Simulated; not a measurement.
## 2,6-anthraquinone with thiolate ends, between Au (111) faces with pyramids

Aim: how well does this molecule conduct, and through which levels?

Main program and level: unnamed code; DFT PBE, plane waves, PAW; relaxation of a junction, electrodes held but for their tips, in the first sound run; inputs show where later runs differ.

### 1. The starting structure

The cell holds 113 atoms: 89 Au, 2 S, 14 C, 2 O and 6 H. Cell: a = 8.825 Å, b = 8.825 Å, c = 41.637 Å, α = 90.0°, β = 90.0°, γ = 60.0°. Electrodes: Au (111) 3x3 face with a four-atom pyramid; the apex atoms were set 13.152 Å apart; the free molecule is O=C1c2ccc(S)cc2C(=O)c2ccc(S)cc21. Regions: lower lead, 49 atoms (49 Au); bridge, 24 atoms (2 S, 14 C, 2 O and 6 H); upper lead, 40 atoms (40 Au). The structure is stacked along c, and the current runs across the ab planes.

### 2. Relaxing the junction

The bridge and the electrodes' tips relax, while 81 atoms stay at the lead's spacing, so that the ends still repeat as a lead.

The input, input.yaml:

```yaml
crystal:
  lattice:
    - [8.8246926292, 0.0, 0.0]
    - [4.4123463146, 7.6424079975, 0.0]
    - [0.0, 0.0, 41.6369603685]
  atoms:
    - { symbol: Au, position: [0.5, 0.5, 0.0] }
    - { symbol: Au, position: [0.5, 0.833333333, 0.0] }
    - { symbol: Au, position: [0.5, 0.166666667, 0.0] }
    - { symbol: Au, position: [0.833333333, 0.5, 0.0] }
    - { symbol: Au, position: [0.833333333, 0.833333333, 0.0] }
    - { symbol: Au, position: [0.833333333, 0.166666667, 0.0] }
    - { symbol: Au, position: [0.166666667, 0.5, 0.0] }
    - { symbol: Au, position: [0.166666667, 0.833333333, 0.0] }
    - { symbol: Au, position: [0.166666667, 0.166666667, 0.0] }
    - { symbol: Au, position: [0.611111111, 0.611111111, 0.057683777] }
    - { symbol: Au, position: [0.611111111, 0.944444444, 0.057683777] }
    - { symbol: Au, position: [0.611111111, 0.277777778, 0.057683777] }
    - { symbol: Au, position: [0.944444444, 0.611111111, 0.057683777] }
    - { symbol: Au, position: [0.944444444, 0.944444444, 0.057683777] }
    - { symbol: Au, position: [0.944444444, 0.277777778, 0.057683777] }
    - { symbol: Au, position: [0.277777778, 0.611111111, 0.057683777] }
    - { symbol: Au, position: [0.277777778, 0.944444444, 0.057683777] }
    - { symbol: Au, position: [0.277777778, 0.277777778, 0.057683777] }
    - { symbol: Au, position: [0.722222222, 0.722222222, 0.115367553] }
    - { symbol: Au, position: [0.722222222, 0.055555556, 0.115367553] }
    - { symbol: Au, position: [0.722222222, 0.388888889, 0.115367553] }
    - { symbol: Au, position: [0.055555556, 0.722222222, 0.115367553] }
    - { symbol: Au, position: [0.055555556, 0.055555556, 0.115367553] }
    - { symbol: Au, position: [0.055555556, 0.388888889, 0.115367553] }
    - { symbol: Au, position: [0.388888889, 0.722222222, 0.115367553] }
    - { symbol: Au, position: [0.388888889, 0.055555556, 0.115367553] }
    - { symbol: Au, position: [0.388888889, 0.388888889, 0.115367553] }
    - { symbol: Au, position: [0.833333333, 0.833333333, 0.17305133] }
    - { symbol: Au, position: [0.833333333, 0.166666667, 0.17305133] }
    - { symbol: Au, position: [0.833333333, 0.5, 0.17305133] }
[... 77 atom lines left out ...]
    - { symbol: Au, position: [0.055555556, 0.722222222, 0.942316223] }
    - { symbol: Au, position: [0.055555556, 0.055555556, 0.942316223] }
    - { symbol: Au, position: [0.055555556, 0.388888889, 0.942316223] }
    - { symbol: Au, position: [0.388888889, 0.722222222, 0.942316223] }
    - { symbol: Au, position: [0.388888889, 0.055555556, 0.942316223] }
    - { symbol: Au, position: [0.388888889, 0.388888889, 0.942316223] }
kpoints:
  mp_grid: { grid: [2, 2, 1] }
scf:
  occupations: { method: fermi_dirac, width: 0.1 }
hamiltonian:
  xc: pbe
relax:
  constraints:
    - { sites: [0, 1, 2, 3, 4, 5, 6, 7, 8, 9, 10, 11, 12, 13, 14, 15, 16, 17, 18, 19, 20, 21, 22, 23, 24, 25, 26, 27, 28, 29, 30, 31, 32, 33, 34, 35, 36, 37, 38, 39, 40, 41, 42, 43, 44, 77, 78, 79, 80, 81, 82, 83, 84, 85, 86, 87, 88, 89, 90, 91, 92, 93, 94, 95, 96, 97, 98, 99, 100, 101, 102, 103, 104, 105, 106, 107, 108, 109, 110, 111, 112] }
  f_tol: 0.05
  max_steps: 35
```

On the command line:

```console
> dft run input.yaml --threads 16 --pin off --max-ram 61440MiB --backend cuda --events-out ev --progress --plain --runs-dir out
```

Numbers of over 12 decimals in the logs are rounded to 6 here.

What it wrote:

```text
Warning: at least one further symmetry operation maps every atom of the structure, as the run holds it, onto an atom to within 4.36e-5 (fractional), and is not used: no operation is sought that the atoms, as the run holds them, miss by more than 2.00e-5, twice crystal.symmetry.tolerance (1.0e-5). The run uses 1 unitary operations. The run imposes no operation that its atoms and lattice do not hold. Figures that only  [...]
Engine: dft, aarch64-unknown-linux-gnu
Pseudopotentials: kind: paw
Pseudopotential: Au, paw, valence charge 19, recommended cutoff 420 eV (normal), Au.paw
Pseudopotential: S, paw, valence charge 6, recommended cutoff 420 eV (normal), S.paw
Pseudopotential: C, paw, valence charge 4, recommended cutoff 420 eV (normal), C.paw
Pseudopotential: O, paw, valence charge 6, recommended cutoff 420 eV (normal), O.paw
Pseudopotential: H, paw, valence charge 1, recommended cutoff 420 eV (normal), H.paw
Functional definition: PBE
  parameter kappa = 0.804
  parameter beta = 0.066725
  exchange = pbe_x(kappa = kappa, mu = beta*pi^2/3)
  correlation = pbe_c(beta = beta)
[...]
Crystal: 113 atoms, lattice volume = 2808.076 Å³
Basis set: ecut = 420 eV, 54877 PW (Γ), exchange–correlation on 120×120×576 points (8 copies of the dense FFT grid, shifted against one another)
Bands: 1067, of which v1, the nominal top of the filled ones, is band 889 counted from 1 (888 counted from 0)
Symmetry: 1 space group operations
Space group: P1 (ITA 1), of the structure as read, at distance tolerance 1.4e-4 Å
k-points: 4
Non-local potential: Au, projectors of the file, l = 0: 3, l = 1: 2, l = 2: 2, l = 3: 1
Non-local potential: S, projectors of the file, l = 0: 2, l = 1: 2, l = 2: 2
Non-local potential: C, projectors of the file, l = 0: 2, l = 1: 2, l = 2: 1
Non-local potential: O, projectors of the file, l = 0: 2, l = 1: 2, l = 2: 1
Non-local potential: H, projectors of the file, l = 0: 2, l = 1: 1
PAW form: soft (Blöchl's): semilocal exchange-correlation on the pseudo side does not see the compensation charge
PAW one-centre angular grid: Au, 590 points (default); XC on 64 Gauss nodes
PAW one-centre angular grid: S, 110 points (default); XC on 64 Gauss nodes
PAW one-centre angular grid: C, 110 points (default); XC on 64 Gauss nodes
PAW one-centre angular grid: O, 110 points (default); XC on 64 Gauss nodes
PAW one-centre angular grid: H, 110 points (default); XC on 64 Gauss nodes
Initial density: superposition of atomic densities (neutral atoms: chi_scale 0, normalization atom), corrected by the library's trained network
Initial wavefunctions: pseudopotential atomic-orbital guess
[...]
Functional: x = pbe(κ = 0.804, μ = 0.219515), c = pbe(β = 0.066725)
SCF iter   1: F=—  HF=-1176822.479488 eV  |F-HF|=—  |Δ(HF+E_count)|=         —  Δρ=4.55e-3  dr2=3.57e1  ethr=1.77e-3  ⟨swp⟩=6.0  Hψ=16089  notcnv=0  defer=293
preconditioner: auto → LDOS  [metal: Δε(μ)=0.018 eV  Ē_g=9.157 eV  σ=0.100 eV  W_gap=0.04  n_scr=776 (ndim 8)  ℏωp=22.9 eV  f_vac=0.336  D(μ)=47.99/eV (n_scr^D=280)  β→1.0]
SCF iter   2: F=—  HF=-1176822.030292 eV  |F-HF|=—  |Δ(HF+E_count)|=   4.49e-1  Δρ=7.99e-3  dr2=1.33e1  ethr=1.77e-3  ⟨swp⟩=2.0  Hψ=4972  notcnv=0  defer=453
[...]
SCF iter   9: F=-1176821.767350 eV  HF=-1176821.767369 eV  |F-HF|=1.90e-5  |Δ(HF+E_count)|=   1.06e-5  Δρ=1.44e-5  dr2=2.07e-5  ethr=3.52e-9  ⟨swp⟩=2.0  Hψ=12235  notcnv=0
SCF 1 converged in 9 iterations: F = -1176821.767350 eV  dr2 = 2.07e-5
  greatest PAW one-centre occupation: 1.000 electrons in one spin orbital (limit 2), on the Au atom at site 81 (counted from 0), in its partial waves of l = 0
relax step   1: F+E_penalty+E_count = -1176821.76735013 eV  Δ(F+E_penalty+E_count) = +0.000e0 eV  max|allowed force component| = 1.194e0 eV/Å  Δτ_max = 0.0000 Å  (9 SCF iters, dr2 threshold 6.25e-5 eV, accepted)
[...]
SCF 2 converged in 6 iterations: F = -1176822.605578 eV  dr2 = 2.49e-5
relax step   2: F+E_penalty+E_count = -1176822.60557788 eV  Δ(F+E_penalty+E_count) = -8.382e-1 eV  max|allowed force component| = 4.549e-1 eV/Å  Δτ_max = 0.1951 Å  (6 SCF iters, dr2 threshold 8.92e-5 eV, accepted)
[...]
SCF 3 converged in 7 iterations: F = -1176822.863775 eV  dr2 = 1.76e-6
relax step   3: F+E_penalty+E_count = -1176822.86377541 eV  Δ(F+E_penalty+E_count) = -2.582e-1 eV  max|allowed force component| = 2.612e-1 eV/Å  Δτ_max = 0.1950 Å  (7 SCF iters, dr2 threshold 1.29e-5 eV, accepted)
[...]
relax step   4: F+E_penalty+E_count = -1176822.91407855 eV  Δ(F+E_penalty+E_count) = -5.030e-2 eV  max|allowed force component| = 1.567e-1 eV/Å  Δτ_max = 0.0767 Å  (6 SCF iters, dr2 threshold 9.90e-6 eV, accepted)
[...]
relax step   5: F+E_penalty+E_count = -1176822.93738698 eV  Δ(F+E_penalty+E_count) = -2.331e-2 eV  max|allowed force component| = 8.139e-2 eV/Å  Δτ_max = 0.1274 Å  (7 SCF iters, dr2 threshold 8.10e-6 eV, accepted)
[...]
SCF 6 converged in 8 iterations: F = -1176822.941058 eV  dr2 = 8.68e-9
relax step   6: F+E_penalty+E_count = -1176822.94105768 eV  Δ(F+E_penalty+E_count) = -3.671e-3 eV  max|allowed force component| = 2.718e-2 eV/Å  Δτ_max = 0.0418 Å  (8 SCF iters, accepted)
SCF converged after 8 iterations
[...]
- { symbol: C, position: [0.704811, 0.445874, 0.443449] }
    - { symbol: C, position: [0.604157, 0.472408, 0.471214] }
    - { symbol: C, position: [0.668275, 0.498757, 0.502452] }
    - { symbol: O, position: [0.807122, 0.498692, 0.504716] }
    - { symbol: C, position: [0.555752, 0.526348, 0.531170] }
    - { symbol: C, position: [0.613318, 0.550398, 0.560873] }
    - { symbol: C, position: [0.512139, 0.577630, 0.588513] }
    - { symbol: C, position: [0.351586, 0.579502, 0.586057] }
    - { symbol: C, position: [0.295162, 0.554151, 0.556552] }
    - { symbol: C, position: [0.395816, 0.527616, 0.528787] }
    - { symbol: C, position: [0.331698, 0.501267, 0.497549] }
    - { symbol: O, position: [0.192852, 0.501330, 0.495285] }
    - { symbol: C, position: [0.444220, 0.473677, 0.468830] }
    - { symbol: C, position: [0.386654, 0.449629, 0.439127] }
    - { symbol: S, position: [0.592152, 0.617058, 0.624221] }
    - { symbol: H, position: [0.727910, 0.397174, 0.392472] }
    - { symbol: H, position: [0.828474, 0.444662, 0.445896] }
    - { symbol: H, position: [0.738237, 0.547390, 0.561968] }
    - { symbol: H, position: [0.272062, 0.602854, 0.607529] }
    - { symbol: H, position: [0.171499, 0.555363, 0.554105] }
    - { symbol: H, position: [0.261735, 0.452637, 0.438033] }
    - { symbol: Au, position: [0.505783, 0.512204, 0.666348] }
    - { symbol: Au, position: [0.617803, 0.616315, 0.717449] }
    - { symbol: Au, position: [0.276306, 0.605714, 0.715888] }
    - { symbol: Au, position: [0.604202, 0.279610, 0.715484] }
    - { symbol: Au, position: [0.388888889, 0.388889, 0.769264894] }
    - { symbol: Au, position: [0.388889, 0.722222, 0.769264894] }
    - { symbol: Au, position: [0.388888889, 0.055555556, 0.769264894] }
    - { symbol: Au, position: [0.722222, 0.388889, 0.769264894] }
    - { symbol: Au, position: [0.722222, 0.722222, 0.769264894] }
    - { symbol: Au, position: [0.722222, 0.055555556, 0.769264894] }
    - { symbol: Au, position: [0.055556, 0.388889, 0.769264894] }
    - { symbol: Au, position: [0.055556, 0.722222, 0.769264894] }
    - { symbol: Au, position: [0.055556, 0.055555556, 0.769264894] }
    - { symbol: Au, position: [0.5, 0.5, 0.826949] }
    - { symbol: Au, position: [0.500000, 0.833333, 0.826949] }
    - { symbol: Au, position: [0.5, 0.166667, 0.826949] }
    - { symbol: Au, position: [0.833333, 0.5, 0.826949] }
    - { symbol: Au, position: [0.833333, 0.833333, 0.826949] }
    - { symbol: Au, position: [0.833333, 0.166667, 0.826949] }
    - { symbol: Au, position: [0.166666667, 0.5, 0.826949] }
    - { symbol: Au, position: [0.166666667, 0.833333, 0.826949] }
    - { symbol: Au, position: [0.166666667, 0.166667, 0.826949] }
    - { symbol: Au, position: [0.611111111, 0.611111, 0.884632447] }
    - { symbol: Au, position: [0.611111111, 0.944444, 0.884632447] }
    - { symbol: Au, position: [0.611111111, 0.277778, 0.884632447] }
    - { symbol: Au, position: [0.944444, 0.611111, 0.884632447] }
    - { symbol: Au, position: [0.944444, 0.944444, 0.884632447] }
    - { symbol: Au, position: [0.944444, 0.277778, 0.884632447] }
    - { symbol: Au, position: [0.277777778, 0.611111, 0.884632447] }
    - { symbol: Au, position: [0.277778, 0.944444, 0.884632447] }
    - { symbol: Au, position: [0.277777778, 0.277778, 0.884632447] }
    - { symbol: Au, position: [0.722222, 0.722222, 0.942316] }
    - { symbol: Au, position: [0.722222, 0.055555556, 0.942316] }
    - { symbol: Au, position: [0.722222, 0.388889, 0.942316] }
    - { symbol: Au, position: [0.055556, 0.722222, 0.942316] }
    - { symbol: Au, position: [0.055556, 0.055555556, 0.942316] }
    - { symbol: Au, position: [0.055556, 0.388889, 0.942316] }
    - { symbol: Au, position: [0.388889, 0.722222, 0.942316] }
    - { symbol: Au, position: [0.388888889, 0.055555556, 0.942316] }
    - { symbol: Au, position: [0.388888889, 0.388889, 0.942316] }
```

Elapsed: 16 s, on 1 × NVIDIA GB200 with 16 threads of Arm Neoverse V2, shared host; peak memory 2.2 GiB; 52 s of CPU time.

This run has no spin polarisation although its electron count is odd.

Relaxation path:

| step | energy less that of the first step (eV) | largest force component (eV/Å) |
| --- | --- | --- |
| 1 | 0.0000 | 1.1945 |
| 2 | -0.8382 | 0.4549 |
| 3 | -1.0964 | 0.2612 |
| 4 | -1.1467 | 0.1567 |
| 5 | -1.1700 | 0.0814 |
| 6 | -1.1737 | 0.0272 |

The atoms that moved most (Å):

| atom | dx | dy | dz | length |
| --- | --- | --- | --- | --- |
| Au74 | 0.105 | 0.093 | 0.350 | 0.377 |
| Au49 | -0.105 | -0.093 | -0.350 | 0.377 |
| H68 | 0.211 | 0.172 | 0.025 | 0.273 |
| H71 | -0.211 | -0.172 | -0.025 | 0.273 |
| Au75 | 0.082 | 0.040 | 0.244 | 0.261 |
| Au46 | -0.082 | -0.040 | -0.244 | 0.261 |
| S50 | 0.169 | 0.176 | -0.016 | 0.245 |
| S67 | -0.169 | -0.176 | 0.016 | 0.245 |

Numbers from this step:

```yaml
energy_at_zero_smearing: -1176822.2185 eV
```

The largest force component on a free atom ends at 0.027 eV/Å, under the limit of 0.05. The apex atoms end 13.86 Å apart, and their nearest bridge atoms lie at 2.28 Å (Au–S) and 2.28 Å (Au–S).

(Part 1 of 3 ends here.)

[Logs are printed without paths, hosts, clocks, repeated set-up lines and the standing remarks that a program may print on its own settings, such as how far it seeks lower states.]

[Hosts, paths, dates, database ids (printed as entryN), source tags and the programs' standing remarks are cut or masked in the printed files.]
